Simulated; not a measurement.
# Simulated STM of 1T-SiSSe on Al(111), part 3 of 3

What would an STM show on 1T-SiSSe on Al(111) at several biases?

Plane-wave DFT, PBE-D3(BJ), built-in PAW (the session's first sound run).

So far, work function, upper face (eV): step 2 (relaxation) 4.81.

### Step 3. Band densities for the images (continued)

Level of this step: plane-wave DFT, PBE-D3(BJ), built-in PAW; Tersoff-Hamann images.

Band density in the ca plane at fractional y = 0.500, with atoms of Al and Se and Si and S within 0.2 Å of it.

Ten even steps from '0' (-1.03 × 1e-2 Å⁻³) to '9' (1.44 × 1e-2 Å⁻³), each cell a mean:
```
77766678999865688654445555676654444444444444
88877778999987887654444446876654444444444444
88998888988888876554444457955764444444444444
89999988887788765555444446778864444444444444
89999988877788765555554445578754444444444444
98888898877888765567765444556554444444444444
88777888877766665577666544455544444444444444
87666788777755554574057654444444444444444444
87767788777765555576356554444444444444444444
88777888877877765578655554444444444444444444
98888898877788875566545665444444444444444444
88998888877778876554457765444444444444444444
88888888887788876554468755544444444444444444
88877789988888997654469755544444444444444444
77766678999866798654469976544444444444444444
77666678999755698654457875455444444444444444
```
Columns run along c (16.0 Å, from fractional 0.37 to 0.92 of the cell), rows up along a (5.9 Å). Atoms in or near the plane, at fractional coordinates: Al at (0.53, 0.00), Al at (0.53, 0.50), Se at (0.62, 0.50), Si at (0.67, 0.16), S at (0.71, 0.83).

Band density in the ca plane at fractional y = 0.500, with atoms of Al and Se and Si and S within 0.2 Å of it.

Values in units of 1e-2 Å⁻³, 9 rows by 16 columns, each cell a mean:
```
 2.3  3.2  2.6  2.1  2.6  3.8  2.5  3.4  1.8  0.4  0.6  2.0  2.0  0.5  0.0  0.0
 3.2  3.0  3.2  3.4  3.1  3.5  3.2  3.9  1.1  0.4  0.3  2.7  2.0  0.9  0.0  0.0
 3.0  3.1  3.3  3.8  3.2  3.2  3.0  3.0  1.1  1.1  0.5  1.2  2.5  0.6  0.0  0.0
 2.6  3.6  2.9  2.6  2.8  3.4  2.8  1.9  2.2  2.4  1.8  0.5  0.8  0.2  0.0  0.0
 1.7  3.8  2.6  2.1  2.4  3.4  2.2  0.9  2.7 -0.1  2.8  0.6  0.5  0.2  0.0  0.0
 3.0  3.5  3.2  2.9  3.0  3.3  3.1  2.6  1.8  2.1  1.7  0.6  0.5  0.2  0.0  0.0
 2.9  3.1  3.4  3.6  3.3  3.2  2.7  3.4  1.1  0.5  2.1  0.9  0.3  0.1  0.0  0.0
 3.2  3.2  3.2  2.8  3.2  3.5  2.9  4.3  1.4  0.6  2.5  0.8  0.2  0.1  0.0  0.0
 1.9  3.3  2.5  1.8  2.5  3.7  2.1  3.0  1.9  0.6  2.7  1.0  0.5  0.1  0.0  0.0
```
Columns run along c (16.0 Å, from fractional 0.30 to 0.85 of the cell), rows up along a (5.9 Å). Atoms in or near the plane, at fractional coordinates: Al at (0.53, 0.00), Al at (0.53, 0.50), Se at (0.62, 0.50), Si at (0.67, 0.16), S at (0.71, 0.83).

By hand: a state at energy E under a flat barrier decays with κ = 0.512 √(barrier in eV) Å⁻¹. For the window at +0.05 V the mean barrier is 4.79 − (+0.03) = 4.76 eV, so κ = 1.12 Å⁻¹ for states at the zone centre; the fit gives 1.41 Å⁻¹. It is larger, as for states with momentum along the surface, which decay faster.

Over the biases and setpoints the corrugation runs from 0.026 to 0.77 Å.

### Step 4. A changed input

A run with a changed input: it repeats the earlier run that gave the images with kpoints.mp_grid.grid from [12, 12, 1] to [3, 3, 1]; its output block differs too.

Contents of input.yaml:

```yaml
crystal:
  lattice:
    - [5.8976329998, 0.0, 0.0]
    - [-2.9488164999, 5.1075, 0.0]
    - [0.0, 0.0, 28.9384491683]
  atoms:
    - { symbol: Al, position: [0.0, 0.0, 0.2937268667] }
    - { symbol: Al, position: [0.0, 0.5, 0.2937268667] }
    - { symbol: Al, position: [0.5, 0.0, 0.2937268667] }
    - { symbol: Al, position: [0.5, 0.5, 0.2937268667] }
    - { symbol: Al, position: [0.3333333333, 0.1666666667, 0.3745283145] }
    - { symbol: Al, position: [0.3333333333, 0.6666666667, 0.3745283145] }
    - { symbol: Al, position: [0.8333333333, 0.1666666667, 0.3745283145] }
    - { symbol: Al, position: [0.8333333333, 0.6666666667, 0.3745283145] }
    - { symbol: Al, position: [0.1653646389, 0.3312324071, 0.4513677405] }
    - { symbol: Al, position: [0.1666666667, 0.8333333333, 0.4520389732] }
    - { symbol: Al, position: [0.6687675929, 0.3341322319, 0.4513677405] }
    - { symbol: Al, position: [0.6658677681, 0.8346353611, 0.4513677405] }
    - { symbol: Al, position: [8.76902e-05, -0.0010220739, 0.5301343636] }
    - { symbol: Al, position: [0.0010220739, 0.5011097642, 0.5301343636] }
    - { symbol: Al, position: [0.4988902358, -8.76902e-05, 0.5301343636] }
    - { symbol: Al, position: [0.5, 0.5, 0.5300605885] }
    - { symbol: Se, position: [0.5, 0.5, 0.6177133263] }
    - { symbol: Se, position: [0.8333333333, 0.1666666667, 0.6150023272] }
    - { symbol: Se, position: [0.1666666667, 0.8333333333, 0.6154273405] }
    - { symbol: Si, position: [0.4996119067, 0.1631286247, 0.6686537631] }
    - { symbol: Si, position: [0.8368713753, 0.836483282, 0.6686537631] }
    - { symbol: Si, position: [0.163516718, 0.5003880933, 0.6686537631] }
    - { symbol: S, position: [0.4999670807, 0.830273239, 0.7123085126] }
    - { symbol: S, position: [0.8303061583, 0.5000329193, 0.7123085126] }
    - { symbol: S, position: [0.169726761, 0.1696938417, 0.7123085126] }
kpoints:
  mp_grid: { grid: [3, 3, 1] }
hamiltonian:
  xc: pbe
  dispersion: d3bj
scf:
  occupations: { method: fermi_dirac, width: 0.05 }
  convergence: { dr2_threshold: 1.0e-09 }
  n_extra_bands: 46
efield:
  axis: 3
  dipole_correction: true
  ramp_position: 0.97
  ramp_width: 0.06
output:
  band_densities: [{ e_range: [-0.4, 0] }, { e_range: [0, 0.4] }]
  write_potential: true
  write_density: true
  volumetric_format: npy
```

Started as:

```console
dft run input.yaml --threads 4 --pin off --max-ram 6144MiB --backend cpu --events-out ev --progress --plain --runs-dir out
```

Numbers of over 12 decimals in the logs are rounded to 6 here.

The program printed:

```text
[...]
Crystal: 25 atoms, lattice volume = 871.689 Å³
Basis set: ecut = 420 eV, 16849 PW (Γ)
Bands: 109, of which v1, the nominal top of the filled ones, is band 63 counted from 1 (62 counted from 0)
Symmetry: 3 space group operations
[...]
k-points: 3 of 9 (time reversal used)
[...]
SCF iter   1: F=—  HF=-29628.983645 eV  |F-HF|=—  |Δ(HF+E_count)|=         —  Δρ=2.28e-3  dr2=5.59e-1  ethr=1.77e-3  p=-0.167 e·Å  D=-3.47e-2 V/Å  ΔV_dip=1.00 eV  dr2_dipole=3.20e-1  V_vac-E_F(+/−)=4.87/3.87 eV  ⟨swp⟩=7.7  Hψ=1711  notcnv=0  defer=60
[...]
SCF iter  10: F=-29628.962931 eV  HF=-29628.962931 eV  |F-HF|=1.46e-10  |Δ(HF+E_count)|=  7.75e-10  Δρ=1.38e-7  dr2=3.75e-10  ethr=1.00e-12  p=-0.106 e·Å  D=-2.21e-2 V/Å  ΔV_dip=0.64 eV  dr2_dipole=8.71e-11  V_vac-E_F(+/−)=4.80/4.16 eV  ⟨swp⟩=24.7  Hψ=2219  notcnv=0
SCF 1 converged in 10 iterations: F = -29628.962931 eV  dr2 = 3.75e-10
[...]
SCF converged after 10 iterations
Free energy (F): -29628.962931 eV
[...]
Internal energy: -29628.887450 eV  (E = F + TS)
E sigma→0 (E₀):  -29628.925190 eV
Entropy (-TS):   -0.075480 eV (-3.019 meV/atom)
Fermi energy:    2.026791 eV
Dipole field:    D = -0.022051 V/Å  (p = -0.106224 e·Å, saw-weighted, corrected)
Work function:   Φ+ = 4.7979 eV   Φ− = 4.1598 eV
[...]
--- Band table (eV) ---
  k-point 0: bands = [... 59 lower, 0.4051, 0.8356, 0.8356, 1.6421, 1.6421, 2.1989, 2.1989, 2.5050, ... 42 higher]
  k-point 1: bands = [... 59 lower, 1.0944, 1.4274, 1.7935, 1.9778, 2.1542, 2.2607, 2.4839, 2.7933, ... 42 higher]
  k-point 2: bands = [... 59 lower, 1.2185, 1.5322, 1.6386, 1.8145, 2.1499, 2.2842, 2.3826, 3.6707, ... 42 higher]
--- Band densities, each state counted as filled ---
  window                                       electrons  max residual (eV)  cut levels
  e_range: [-0.4, 0]                            4.000000             3.3e-6           0
  e_range: [0, 0.4]                             4.444444             6.0e-5           0
```

The job ended after 6 s (4 threads of Intel Xeon Platinum 8559C (Emerald Rapids), shared host; peak memory 1.6 GiB).

```csv
quantity,this run,earlier run,difference
"work function, upper face (eV)",4.798,4.785,0.013
"work function, lower face (eV)",4.160,4.098,0.062
dipole along the normal (e·Å),-0.1062,-0.1144,0.0082
decay constant at -0.4 V (Å⁻¹),1.453,1.422,0.031
"corrugation at -0.4 V, setpoint from 3 Å (Å)",0.3841,0.3338,0.050
decay constant at +0.4 V (Å⁻¹),1.420,1.404,0.016
"corrugation at +0.4 V, setpoint from 3 Å (Å)",0.4542,0.2169,0.24
```

What moves beyond 0.01 in its unit (for the dipole 0.5 % and 5e-5 e·Å, for corrugations under 0.1 Å a tenth of their size): corrugation at +0.4 V, setpoint from 3 Å (+0.237 Å), dipole along the normal (+0.00819 e·Å), work function, lower face (+0.0618 eV), corrugation at -0.4 V, setpoint from 3 Å (+0.0503 Å) and decay constant at -0.4 V (+0.0308 Å⁻¹), among others.

The change shows in the results, which are not taken further.

### Step 5. A changed input

An input spoilt on purpose, to show how the run answers: it repeats the earlier run that gave the images with basis.ecutwfc to 30, and scf.max_iter set to 50; its output block differs too.

input.yaml: that of step 4 with these lines changed.

```diff
@@ -32,3 +32,3 @@
 kpoints:
-  mp_grid: { grid: [3, 3, 1] }
+  mp_grid: { grid: [12, 12, 1] }
 hamiltonian:
@@ -40,2 +40,3 @@
   n_extra_bands: 46
+  max_iter: 50
 efield:
@@ -50 +51,3 @@
   volumetric_format: npy
+basis:
+  ecutwfc: 30
```

The program printed:

```text
Warning: basis.ecutwfc = 30 eV is below the records' recommended 420 eV, and the density's cutoff is lower with it unless basis.ecutrho_ratio is high enough to keep the records' density cutoff: compare with a run at a higher cutoff
Warning: basis.ecutrho_ratio 4 (ecutrho = 120 eV, dense FFT grid 12×12×54): the grid does not resolve the core-correction charge of S (measure 6.15 e/Å^2.5), Se (4.19), Si (2.18), Al (1.58); warned from 0.08. The energy and each atom's force then go with where the atoms sit on the grid: [figures from the program's tests cut] If this deck is also warned that a cutoff or its ratio is below what is recommended, mend tha [...]
[...]
Crystal: 25 atoms, lattice volume = 871.689 Å³
Basis set: ecut = 30 eV, 343 PW (Γ)
Bands: 109, of which v1, the nominal top of the filled ones, is band 63 counted from 1 (62 counted from 0)
Symmetry: 3 space group operations
[...]
k-points: 26 of 144 (time reversal used)
[...]
SCF iter   1: F=—  HF=-27667.787473 eV  |F-HF|=—  |Δ(HF+E_count)|=         —  Δρ=6.26e-1  dr2=9.85e3  ethr=1.77e-3  p=-0.187 e·Å  D=-3.88e-2 V/Å  ΔV_dip=1.12 eV  dr2_dipole=3.03e3  V_vac-E_F(+/−)=0.59/-0.52 eV  ⟨swp⟩=1.0  Hψ=8441  notcnv=0
[...]
SCF iter  13: F=-23355.509463 eV  HF=-23355.509463 eV  |F-HF|=2.62e-10  |Δ(HF+E_count)|=  5.86e-10  Δρ=8.11e-8  dr2=2.92e-10  ethr=1.00e-12  p=-0.554 e·Å  D=-1.15e-1 V/Å  ΔV_dip=3.33 eV  dr2_dipole=1.21e-10  V_vac-E_F(+/−)=10.64/7.47 eV  ⟨swp⟩=28.3  Hψ=30725  notcnv=0
WARN: efield: at this solve's end the planar-averaged density reaches 1.58e-3 e/Å³ inside the ramp window [0.9354, 0.0646] (bound 1e-5 e/Å³); the window's nearer edge stands 6.46 Å from this solve's nearest atom along the axis. Its work functions, free energy, forces, stress, dipole, levels and responses can be off, and this figure does not tell by how much. The cell may have no vacuum along `efield.axis`. A short vacuum, a low `basis.ecutwfc` or `basis.ecutrho_ratio` and negative occupations (`scf.occupations.method`) can put density there. See the manual's quickstart, § The vacuum guard
SCF 1 converged in 13 iterations: F = -23355.509463 eV  dr2 = 2.92e-10
[...]
SCF converged after 13 iterations
Free energy (F): -23355.509463 eV
[...]
Internal energy: -23355.426287 eV  (E = F + TS)
E sigma→0 (E₀):  -23355.467875 eV
Entropy (-TS):   -0.083176 eV (-3.327 meV/atom)
Fermi energy:    3.816551 eV
Dipole field:    D = -0.114909 V/Å  (p = -0.553547 e·Å, saw-weighted, corrected)
Work function:   Φ+ = 10.6380 eV (in doubt: plateau slope 3.8e-1 eV/Å)   Φ− = 7.4690 eV (in doubt: plateau slope 2.5e-1 eV/Å)
[...]
Vacuum region:   at the solve's end the planar-averaged density reaches 1.58e-3 e/Å³ inside the ramp window [0.9354, 0.0646] (bound 1e-5 e/Å³)
[...]
--- Band table (eV; the first three rows and the last of 26) ---
  k-point 0: bands = [... 59 lower, 1.7666, 1.7666, 2.2415, 2.5615, 2.5615, 2.8529, 3.2633, 4.4846, ... 42 higher]
  k-point 1: bands = [... 59 lower, 1.5828, 1.7930, 2.0771, 2.7484, 2.9735, 3.2511, 3.3881, 4.1707, ... 42 higher]
  k-point 2: bands = [... 59 lower, 1.6631, 1.8746, 2.2994, 3.1133, 3.2709, 3.3773, 3.6109, 4.0100, ... 42 higher]
  k-point 25: bands = [... 59 lower, 2.3496, 3.1940, 3.2366, 3.3130, 3.8131, 4.2629, 4.3291, 4.4832, ... 42 higher]
--- Band densities, each state counted as filled ---
  window                                       electrons  max residual (eV)  cut levels
  e_range: [-0.4, 0]                            3.486111             5.5e-6           0
  e_range: [0, 0.4]                             3.708333             3.6e-5           0
```

Elapsed: 3.9 s, on 4 threads; peak memory 0.52 GiB; 15 s of CPU time.

```csv
quantity,this run,earlier run,difference
"work function, upper face (eV)",10.64,4.785,5.9
"work function, lower face (eV)",7.469,4.098,3.4
dipole along the normal (e·Å),-0.5535,-0.1144,-0.44
decay constant at -0.4 V (Å⁻¹),0.7318,1.422,-0.69
"corrugation at -0.4 V, setpoint from 3 Å (Å)",0.3530,0.3338,0.019
decay constant at +0.4 V (Å⁻¹),0.7810,1.404,-0.62
"corrugation at +0.4 V, setpoint from 3 Å (Å)",0.4221,0.2169,0.21
```

What moves beyond 0.01 in its unit (for the dipole 0.5 % and 5e-5 e·Å, for corrugations under 0.1 Å a tenth of their size): dipole along the normal (-0.439 e·Å), work function, upper face (+5.85 eV), work function, lower face (+3.37 eV), decay constant at -0.4 V (-0.69 Å⁻¹) and decay constant at +0.4 V (-0.623 Å⁻¹), among others.

With this change the program also warns of density in the ramp of the sawtooth; these numbers are not the system's.

### Step 6. Outcome

```json
{"work function": "4.79 eV", "filled states, sample bias -0.05 V, setpoint the mean density at 3 Å": "corrugation 0.56 Å, highest 1.9 Å off the nearest upper atom (S)", "filled states, sample bias -0.05 V, setpoint the mean density at 4.5 Å": "corrugation 0.65 Å, highest 1.9 Å off the nearest upper atom (S)", "filled states, sample bias -0.4 V, setpoint the mean density at 3 Å": "corrugation 0.33 Å, highest over S", "filled states, sample bias -0.4 V, setpoint the mean density at 4.5 Å": "corrugation 0.19 Å, highest 1.9 Å off the nearest upper atom (S)", "filled states, sample bias -1.2 V, setpoint the mean density at 3 Å": "corrugation 0.33 Å, highest over S", "filled states, sample bias -1.2 V, setpoint the mean density at 4.5 Å": "corrugation 0.13 Å, highest over S", "empty states, sample bias +0.05 V, setpoint the mean density at 3 Å": "corrugation 0.77 Å, highest 1.9 Å off the nearest upper atom (S)", "empty states, sample bias +0.05 V, setpoint the mean density at 4.5 Å": "corrugation 0.67 Å, highest 1.9 Å off the nearest upper atom (S)", "empty states, sample bias +0.4 V, setpoint the mean density at 3 Å": "corrugation 0.22 Å, highest 1.9 Å off the nearest upper atom (S)", "empty states, sample bias +0.4 V, setpoint the mean density at 4.5 Å": "corrugation 0.18 Å, highest 2.0 Å off the nearest upper atom (S)", "empty states, sample bias +1.2 V, setpoint the mean density at 3 Å": "corrugation 0.056 Å, highest 1.5 Å off the nearest upper atom (S)", "empty states, sample bias +1.2 V, setpoint the mean density at 4.5 Å": "corrugation 0.026 Å, highest 2.0 Å off the nearest upper atom (S)"}
```

What this shows: The bright spots lie over a site between the upper atoms or, by bias and height, over S in the filled states and over a site between the upper atoms in the empty states, with corrugations from 0.026 to 0.77 Å. Between 3 and 5 Å the density falls as exp(−2κz) with κ from 1.11 to 1.49 Å⁻¹, so the current drops by a factor of 9.2 to 20 per ångström. Windows of 0.1 eV or less hold few states of the mesh, so their images are sensitive to sampling. The Tersoff-Hamann model takes an s-wave tip and leaves out forces between tip and sample. The metal is strained in the plane to fit the layer, and one registry was run. Spin-orbit coupling is left out.

[Logs are printed without paths, hosts, clocks, repeated set-up lines and the standing remarks that a program may print on its own settings, such as how far it seeks lower states.]

[Hosts, paths, dates, database ids (printed as entryN), source tags and the programs' standing remarks are cut or masked in the printed files.]
